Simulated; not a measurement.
# VO2 (1T sheet): Hubbard U and Hund's J by constrained RPA

How strongly is the local Coulomb interaction screened in VO2 (1T sheet)?

Method: non-magnetic LDA, then constrained RPA, plane waves, PAW.

## (1) Set-up

The cell holds 3 atoms: 1 V and 2 O. Cell: a = 2.785 Å, b = 2.785 Å, c = 28.557 Å, α = 90.0°, β = 90.0°, γ = 120.0°. Vacuum lies along c.

The structure was relaxed with LDA. The structure was generated from a model, not taken from a measurement. The runs that relaxed it are not among those shown. The program's search for lower electronic states was switched off, so nothing shows that the state found is the lowest. The default PAW set here is soft_2. Its files were made with PBE. The Coulomb interaction is cut off across the vacuum.

## (2) LDA bands and orbital weights

This step: DFT, LDA, plane waves, PAW.

The input, input.yaml:

```yaml
crystal:
  lattice:
    - [1.9691984, -1.9691984, 0.0]
    - [-1.9691984, 0.0, -1.9691984]
    - [16.48760825, 16.48760825, -16.48760825]
  atoms:
    - { symbol: V, position: [0.0, 0.0, 0.3217853089] }
    - { symbol: O, position: [0.3333333333, 0.6666666667, 0.357440272] }
    - { symbol: O, position: [0.6666666667, 0.3333333333, 0.2861303459] }
  periodic: [true, true, false]
kpoints:
  mp_grid: { grid: [9, 9, 1] }
  band_path:
    path:
      - [0.0, 0.0, 0.0]
      - [0.5, 0.0, 0.0]
      - [0.33333333, 0.33333333, 0.0]
      - [0.0, 0.0, 0.0]
    npoints: 10
hamiltonian:
  xc: lda
scf:
  occupations: { method: gaussian, width: 0.08 }
  n_extra_bands: 19
  max_iter: 150
  lower_state_search: "off"
output:
  eigenvalues: true
  forces: true
  stress: true
  fatbands: true
  write_density: true
  write_potential: true
  elf: true
  volumetric_format: npy
```

The run is started by

```sh
$ dft run input.yaml --threads 8 --pin off --max-ram 14745MiB --backend cpu --events-out ev --progress --plain --runs-dir out
```

Numbers of over 12 decimals in the logs are rounded to 6 here.

The log of the run:

```text
scf.n_extra_bands = 19 over 13 filled bands (N_el = 25.0): the run solves 32 bands
Engine: dft, aarch64-unknown-linux-gnu
Pseudopotentials: kind: paw
Pseudopotential: V, paw, valence charge 13, recommended cutoff 420 eV (normal), V.paw
Pseudopotential: O, paw, valence charge 6, recommended cutoff 420 eV (normal), O.paw
Functional definition: SPW92
  exchange = slater_x
  correlation = pw_c
Crystal: 3 atoms, lattice volume = 191.804 Å³
Basis set: ecut = 420 eV, 3779 PW (Γ)
Bands: 32, of which v1, the nominal top of the filled ones, is band 13 counted from 1 (12 counted from 0)
Symmetry: 12 space group operations
Space group: P-3m1 (ITA 164), of the structure as read, at distance tolerance 5.8e-5 Å
k-points: 12 of 81
Non-local potential: V, projectors of the file, l = 0: 3, l = 1: 2, l = 2: 3, l = 3: 1
Non-local potential: O, projectors of the file, l = 0: 2, l = 1: 2, l = 2: 1
PAW form: soft (Blöchl's): semilocal exchange-correlation on the pseudo side does not see the compensation charge
PAW frozen core: V, regenerated for the run's functional, and the local potential with it (the file was generated under x = pbe(κ = 0.804, μ = 0.219515), c = pbe(β = 0.066725))
PAW frozen core: O, regenerated for the run's functional, and the local potential with it (the file was generated under x = pbe(κ = 0.804, μ = 0.219515), c = pbe(β = 0.066725))
PAW one-centre angular grid: V, 590 points (default); XC on 64 Gauss nodes
PAW one-centre angular grid: O, 110 points (default); XC on 64 Gauss nodes
Initial density: superposition of atomic densities (neutral atoms: chi_scale 0, normalization atom), corrected by the library's trained network
Initial wavefunctions: pseudopotential atomic-orbital guess
Functional: x = slater, c = lda
SCF iter   1: F=—  HF=-3972.561978 eV  |F-HF|=—  |Δ(HF+E_count)|=         —  Δρ=1.13e-2  dr2=2.36e-1  ethr=1.77e-3  ⟨swp⟩=10.6  Hψ=2870  notcnv=0  defer=93
preconditioner: auto → LDOS  [metal: Δε(μ)=0.053 eV  Ē_g=18.031 eV  σ=0.080 eV  W_gap=0.36  n_scr=16 (ndim 8)  ℏωp=11.1 eV  f_vac=0.825  D(μ)=3.52/eV (n_scr^D=16)  β→1.0]
SCF iter   2: F=—  HF=-3972.527877 eV  |F-HF|=—  |Δ(HF+E_count)|=   3.41e-2  Δρ=4.83e-3  dr2=2.80e-2  ethr=9.43e-4  ⟨swp⟩=4.0  Hψ=708  notcnv=0  defer=162
SCF iter   3: F=—  HF=-3972.524369 eV  |F-HF|=—  |Δ(HF+E_count)|=   3.51e-3  Δρ=2.77e-3  dr2=1.33e-2  ethr=1.12e-4  ⟨swp⟩=2.9  Hψ=503  notcnv=0  defer=162
SCF iter   4: F=—  HF=-3972.522792 eV  |F-HF|=—  |Δ(HF+E_count)|=   1.58e-3  Δρ=3.40e-4  dr2=3.03e-4  ethr=5.33e-5  ⟨swp⟩=3.0  Hψ=388  notcnv=0  defer=162
SCF iter   5: F=—  HF=-3972.523037 eV  |F-HF|=—  |Δ(HF+E_count)|=   2.45e-4  Δρ=1.06e-4  dr2=2.03e-5  ethr=1.21e-6  ⟨swp⟩=3.5  Hψ=540  notcnv=0  defer=162
SCF iter   6: F=—  HF=-3972.523131 eV  |F-HF|=—  |Δ(HF+E_count)|=   9.41e-5  Δρ=2.14e-5  dr2=9.01e-7  ethr=8.11e-8  ⟨swp⟩=2.9  Hψ=436  notcnv=0  defer=162
SCF iter   7: F=-3972.523135 eV  HF=-3972.523135 eV  |F-HF|=1.26e-7  |Δ(HF+E_count)|=   3.99e-6  Δρ=4.55e-6  dr2=1.98e-8  ethr=4.00e-10  ⟨swp⟩=34.0  Hψ=5331  notcnv=0
SCF 1 converged in 7 iterations: F = -3972.523135 eV  dr2 = 1.98e-8
  greatest PAW one-centre occupation: 1.000 electrons in one spin orbital (limit 2), on the V atom at site 0 (counted from 0), in its partial waves of l = 0
NSCF: frozen V_eff on 31 k-points
WARN: The output density's exchange-correlation potential varies sharply where the density is thin. Do not read a vacuum level from v_tot or v_xc, or from such a field of the output density. On a cell that repeats whose density bears no net charge and no dipole along the vacuum's axis use v_es (v_loc + v_h of the components); under efield.dipole_correction with no amplitude use v_es + v_field, which holds any externa [...]
SCF converged after 7 iterations
Free energy (F): -3972.523135 eV
Harris-Foulkes:  -3972.523135 eV  (|F-HF|=1.26e-7)
Internal energy: -3972.511701 eV  (E = F + TS)
E sigma→0 (E₀):  -3972.517418 eV
Entropy (-TS):   -0.011434 eV (-3.811 meV/atom)
Fermi energy:    -6.672451 eV
--- Per-component energies (eV) ---
  E_band       = -668.826711
  E_kinetic    = 685.351008
  E_local      = -53680.082174  (includes V_loc(G=0)·N_el)
  E_nonlocal   = 54.546160
  E_hartree    = 26445.050861
  E_xc         = -274.519645
  E_vxc        = -351.588764  (∫ρ·V_xc dr)
  E_paw        = -1352.729794  (= ΣΔE_a)
  E_vpaw       = -267.155771  (= ΣTr[D̂ρ^β])
  E_aug_tail   = 0.005133  (compensation charges beyond the density's cutoff)
  E_ewald      = 24149.326758
  E_core_change = 0.539993  (= ΣΔE_core)
  E_smearing   = -0.011434  (= −TS)
  E_closure    = 0.000000  (closes the sum)
  Σ components = -3972.523135   (vs F -3972.523135, Δ=0.00e0)
--- Forces (eV/Å), atoms counted from 1 ---
  atom   1  V      0.00000000     0.00000000     0.00000000
  atom   2  O      0.01727961     0.01727961    -0.01727961
  atom   3  O     -0.01727961    -0.01727961     0.01727961
  max |Σ_I F_I| component: 4.51e-17 eV/Å
--- 2D stress c σ (N/m, compression-positive) ---
       -0.043343       0.021671      -0.021671
        0.021671      -0.043343      -0.021671
       -0.021671      -0.021671      -0.043343
  P = ½ c Tr σ = -0.0650 N/m
--- Band table (eV; the first three rows and the last of 12) ---
  k-point 0: bands = [... 9 lower, -9.9806, -9.1441, -9.1441, -7.0833, -7.0833, -5.3195, -2.7066, -2.7066, ... 15 higher]
  k-point 1: bands = [... 9 lower, -9.9726, -9.6203, -9.5262, -6.8829, -6.7005, -5.3266, -3.0514, -2.7563, ... 15 higher]
  k-point 2: bands = [... 9 lower, -11.4207, -10.0902, -9.2719, -6.7536, -6.1490, -5.3475, -3.4519, -2.8059, ... 15 higher]
  k-point 11: bands = [... 9 lower, -11.0086, -11.0086, -10.5722, -6.4846, -5.6472, -5.6472, -2.9079, -2.9079, ... 15 higher]
  ° read free of the cell's end (the report's vacuum.weakly_bound_levels)
```

Wall time 2.5 s (8 threads of Arm Neoverse V2, shared host); peak memory 0.55 GiB.

In the SCF lines HF is the Harris–Foulkes energy and dr2 the Hartree energy of the density residual, in eV; the loop may stop once dr2 is under the threshold and the program's other checks hold. Hψ counts applications of the Hamiltonian.

Electronic bands along the path, in eV, zero at the Fermi level:

```tsv
point	band 10	band 11	band 12	band 13	band 14	band 15	band 16	band 17
Γ	-3.31	-2.47	-2.47	-0.41	-0.41	1.35	3.97	3.97
halfway	-5.06	-3.51	-2.61	-0.08	0.62	1.31	3.22	3.87
M	-4.86	-3.53	-3.38	-0.34	0.77	1.23	4.01	4.11
halfway	-4.79	-4.32	-3.50	0.05	0.86	1.10	3.81	3.96
K	-4.34	-4.34	-3.90	0.19	1.03	1.03	3.76	3.76
halfway	-4.76	-4.24	-2.63	0.30	0.53	1.27	3.47	3.55
Γ	-3.31	-2.47	-2.47	-0.41	-0.41	1.35	3.97	3.97
```

Of the projections kept (V 3d, O 2p), the largest for each band there; the rest of the weight can lie on other orbitals:

```tsv
point	band 10	band 11	band 12	band 13	band 14	band 15	band 16	band 17
Γ	O 2p 0.99	O 2p 0.99	O 2p 0.99	V 3d 0.98	V 3d 0.98	V 3d 0.64	V 3d 0.57	V 3d 0.57
M	O 2p 0.65	O 2p 0.97	O 2p 0.97	V 3d 0.76	V 3d 1.00	V 3d 0.83	V 3d 0.63	V 3d 0.61
K	O 2p 0.73	O 2p 0.73	O 2p 0.97	V 3d 0.96	V 3d 0.74	V 3d 0.74	V 3d 0.64	V 3d 0.64
Γ	O 2p 0.99	O 2p 0.99	O 2p 0.99	V 3d 0.98	V 3d 0.98	V 3d 0.64	V 3d 0.57	V 3d 0.57
```

Electrostatic potential energy in the ca plane at fractional y = 0.333, with atoms of O within 0.2 Å of it. With pseudopotentials it is smooth inside the atoms' cores, unlike the true potential.

Ten even steps from '0' (-29 eV) to '9' (0 eV), each cell a mean:
```
99999999999999999998424556889999999999999999
99999999999999999994001677899999999999999999
99999999999999999992000678899999999999999999
99999999999999999994001677899999999999999999
99999999999999999998645456789999999999999999
99999999999999999999874114689999999999999999
99999999999999999999873003579999999999999999
99999999999999999999874124789999999999999999
```
Columns run along c (16.0 Å, from fractional 0.02 to 0.58 of the cell; values clipped at the 3rd and 97th percentile), rows up along a (2.8 Å). Atoms in or near the plane, at fractional coordinates: O at (0.29, 0.67).

Valence density in the ca plane at fractional y = 0.333, with atoms of O within 0.2 Å of it. It is the smooth field of the valence electrons, not physical close to the nuclei.

Ten steps, logarithmic in the rise over the least value, from '0' (0.0 e/Å³) to '9' (6.5 e/Å³), each cell a mean:
```
00000000000000000024675433321000000000000000
00000000000000000136997532211000000000000000
00000000000000000137998532110000000000000000
00000000000000000136897432211000000000000000
00000000000000000024565443332000000000000000
00000000000000000012334555542100000000000000
00000000000000000001234565543100000000000000
00000000000000000012344555442100000000000000
```
Columns run along c (16.0 Å, from fractional 0.02 to 0.58 of the cell), rows up along a (2.8 Å). Atoms in or near the plane, at fractional coordinates: O at (0.29, 0.67).

## (3) Constrained RPA: V t2g, bands v1 to c2, 6×6×1 mesh, medium accuracy

Constrained RPA screens the interaction with every transition except those inside the target bands, which a later many-body model would treat itself.

This step: constrained RPA on LDA, plane waves, PAW.

input.yaml, the sections that differ from step 2:

```yaml
kpoints:
  mp_grid: { grid: [9, 9, 1] }
output:
  crpa:
    kmesh: [6, 6, 1]
    target_bands: [v1, c2]
    projections: [{ species: V, l: d, shell: 3, orbitals: [dxz, dyz, dxy] }]
  local_orbitals:
    kmesh: [12, 12, 1]
    orbitals: [{ species: V, l: d, shell: 3, orbitals: [dxz, dyz, dxy] }]
    window: { bands: [v1, c2] }
    seedname: lo
# crystal, hamiltonian, scf: as in step 2
```

The log of the run:

```text
[...]
Crystal: 3 atoms, lattice volume = 191.804 Å³
Basis set: ecut = 420 eV, 3779 PW (Γ)
Bands: 32, of which v1, the nominal top of the filled ones, is band 13 counted from 1 (12 counted from 0)
Symmetry: 12 space group operations
[...]
k-points: 12 of 81
[...]
SCF iter   1: F=—  HF=-3972.562055 eV  |F-HF|=—  |Δ(HF+E_count)|=         —  Δρ=1.13e-2  dr2=2.36e-1  ethr=1.77e-3  ⟨swp⟩=10.6  Hψ=2870  notcnv=0  defer=93
[...]
SCF iter   7: F=-3972.523135 eV  HF=-3972.523135 eV  |F-HF|=1.27e-7  |Δ(HF+E_count)|=   3.99e-6  Δρ=4.49e-6  dr2=1.90e-8  ethr=4.00e-10  ⟨swp⟩=22.3  Hψ=3875  notcnv=0
SCF 1 converged in 7 iterations: F = -3972.523135 eV  dr2 = 1.90e-8
[...]
NSCF: frozen V_eff on 22 k-points
[...]
cRPA screening: q 1/36
cRPA screening: q 2/36
cRPA screening: q 8/36 (q-point 3)
cRPA screening: q 14/36 (q-point 4)
cRPA screening: q 17/36 (q-point 8)
cRPA screening: q 23/36 (q-point 9)
cRPA screening: q 35/36 (q-point 15)
SCF converged after 7 iterations
Free energy (F): -3972.523135 eV
[...]
Internal energy: -3972.511701 eV  (E = F + TS)
E sigma→0 (E₀):  -3972.517418 eV
Entropy (-TS):   -0.011434 eV (-3.811 meV/atom)
Fermi energy:    -6.672451 eV
[...]
--- Band table (eV; the first three rows and the last of 12) ---
  k-point 0: bands = [... 9 lower, -9.9806, -9.1441, -9.1441, -7.0833, -7.0833, -5.3195, -2.7066, -2.7066, ... 15 higher]
  k-point 1: bands = [... 9 lower, -9.9726, -9.6203, -9.5262, -6.8829, -6.7005, -5.3266, -3.0514, -2.7563, ... 15 higher]
  k-point 2: bands = [... 9 lower, -11.4207, -10.0902, -9.2719, -6.7536, -6.1490, -5.3475, -3.4519, -2.8059, ... 15 higher]
  k-point 11: bands = [... 9 lower, -11.0086, -11.0086, -10.5722, -6.4846, -5.6472, -5.6472, -2.9079, -2.9079, ... 15 higher]
  the weakly bound empty levels are not read free of the cell's end (no_gap_told)
--- cRPA (band scheme, projected local orbitals): target bands 13..15 (1-based), 3 Wannier function(s), 6×6×1 mesh, 30 bands' worth read of 35 solved, ecut_chi 136.0 eV, v(q+G=0) probe_charge, pair densities all_electron ---
  bands read: the sum over 30 bands ends inside a degenerate multiplet in 2 slots, whose members it reads at an even weight; the widest, k=14: bands 30 to 31 (counted from 1) at 1/2 each
  χ-basis size per q: N_G = 682..721
  window electrons = 1.0000, filled by tetrahedron_uncorrected; constrained ε̄⁻¹(q = 0, 0) head = 0.676496; min gauge Gram eig = 0.6262
  Kanamori averages over each shell's own Wannier functions (sites counted from 0, functions from 1):
    Site 0, 3D, 3 of 5 d orbitals (Wannier functions 1, 2, 3; wannier90's mr 2, 3, 5):
      screened: U = 4.2312 eV, U' = 3.3791 eV, J = 0.4107 eV
      screened, to within: U = 1.1e-2 eV, U' = 1.1e-2 eV, J = 6.6e-4 eV
      bare: V = 16.2056 eV, V' = 15.0081 eV, J = 0.5582 eV
  Hermiticity witness max|P − P†| over intra, direct and exchange elements: 1.07e-14 eV (screened), 6.10e-17 eV (bare)
  Reality witness max|Im| over intra, direct and exchange elements: 5.16e-17 eV (screened), 3.05e-17 eV (bare)
```

Elapsed: 19 s, on 8 threads; peak memory 1.9 GiB; 2.2 min of CPU time.

This step gave:

| Item | Value |
| --- | --- |
| U | 4.231 eV |
| U prime (inter-orbital) | 3.379 eV |
| J | 0.4107 eV |
| bare V | 16.21 eV |
| bare J | 0.5582 eV |
| stated bound on U | 0.01005 eV |
| U over bare V | 0.2611 |
| electrons in the window | 1.000 |
| head of the constrained inverse dielectric matrix | 0.6765 |
| least eigenvalue of the projection's overlap | 0.6262 |
| target functions | 3 |
| bands in the sums | 30 |
| r.m.s. miss of the model bands | 5.96e-4 eV |
| width of the target bands | 1.764 eV |
| weight of the projected orbitals in the window | 0.8095 |

On the V t2g shell, screening brings the on-site interaction from 16.2 eV down to U = 4.23 eV.

Kanamori averages over each shell's functions. Crpa shells, by row:

```tsv
site	element	shell	orbitals	U (eV)	U' (eV)	J (eV)	bare V (eV)	bare V' (eV)	bare J (eV)	bound on U (eV)
1	V	3D	3	4.231	3.379	0.4107	16.21	15.01	0.5582	0.01005
```

Density-density elements U_iijj, eV. U matrix, by row:

```tsv
orbital	V1 dxz	V1 dyz	V1 dxy
V1 dxz	4.231	3.379	3.379
V1 dyz	3.379	4.231	3.379
V1 dxy	3.379	3.379	4.231
```

Exchange elements U_ijji, eV. J matrix, by row:

```tsv
orbital	V1 dxz	V1 dyz	V1 dxy
V1 dxz	-	0.411	0.411
V1 dyz	0.411	-	0.411
V1 dxy	0.411	0.411	-
```

Projected local orbitals of the target window. The electronic bands at the labelled points (eV, zero at the Fermi level; # counts the bands kept):

```tsv
point	#1	#2	#3
Γ	-0.41	-0.41	1.35
halfway	-0.08	0.62	1.31
M	-0.34	0.77	1.23
halfway	0.05	0.86	1.10
K	0.19	1.03	1.03
halfway	0.30	0.53	1.27
Γ	-0.41	-0.41	1.35
```

The same for Kohn-Sham, solved directly:

```tsv
point	#1	#2	#3
Γ	-0.41	-0.41	1.35
M	-0.34	0.77	1.23
K	0.19	1.03	1.03
Γ	-0.41	-0.41	1.35
```

The first set of electronic bands as a text plot (rows in eV):

```
    1.3 |*************                                ***********
    1.2 |             *********                     **
    1.2 |                      ***                **
    1.1 |                         ***
    1.0 |                            ********  ***
    0.9 |                            ***     **
    0.9 |                          **          ***
    0.8 |             *************
    0.7 |           **                            **
    0.7 |         **
    0.6 |
    0.5 |                                           **
    0.4 |       **
    0.4 |                                      ***    ***
    0.3 |                                    **   ****
    0.2 |     **                      *******         ***
    0.1 |                           **                   **
    0.1 |                          *
    0.0 |
   -0.1 |   **  ******            *                        **
   -0.2 |     **      **        **                         **
   -0.2 |   **          **     *
   -0.3 | **              **  *                              ***
   -0.4 |***                **                                  *
         Γ                   M           K                      Γ
```

Onsite levels, by row:

```tsv
orbital	level less Fermi level (eV)
V1 dxz	0.6267
V1 dyz	0.6267
V1 dxy	0.6267
```

Largest distinct elements between sites. Hoppings, by row:

```tsv
from	to	cell	distance (Å)	t (eV)
V1 dyz	V1 dyz	-1 -1 0	2.785	-0.2365
V1 dxy	V1 dyz	0 -1 0	2.785	-0.158
V1 dyz	V1 dyz	-2 -2 0	5.57	-0.074
V1 dxz	V1 dxz	1 0 0	2.785	0.0699
V1 dyz	V1 dxz	1 1 0	2.785	0.0521
V1 dxy	V1 dxz	1 -1 0	4.824	0.0155
V1 dyz	V1 dyz	1 2 0	4.824	-0.0108
V1 dyz	V1 dyz	3 3 0	8.355	-0.0095
V1 dxz	V1 dxy	-1 -3 0	7.368	-0.009
V1 dxz	V1 dxy	2 2 0	5.57	0.008
V1 dxy	V1 dyz	-1 -2 0	4.824	0.0062
V1 dxz	V1 dxz	0 -4 0	11.14	-0.0044
```

[end of part 1 of 3]

[Paths, hosts, dates, memory and timing lines, banners, echoed tables and standing remarks are left out of the program output.]

[Logs are printed without paths, hosts, clocks, repeated set-up lines and the standing remarks that a program may print on its own settings, such as how far it seeks lower states.]

[Runs of the session that timed out or met a known fault of the program may be left out.]

[Hosts, paths, dates, database ids (printed as entryN), source tags and the programs' standing remarks are cut or masked in the printed files.]
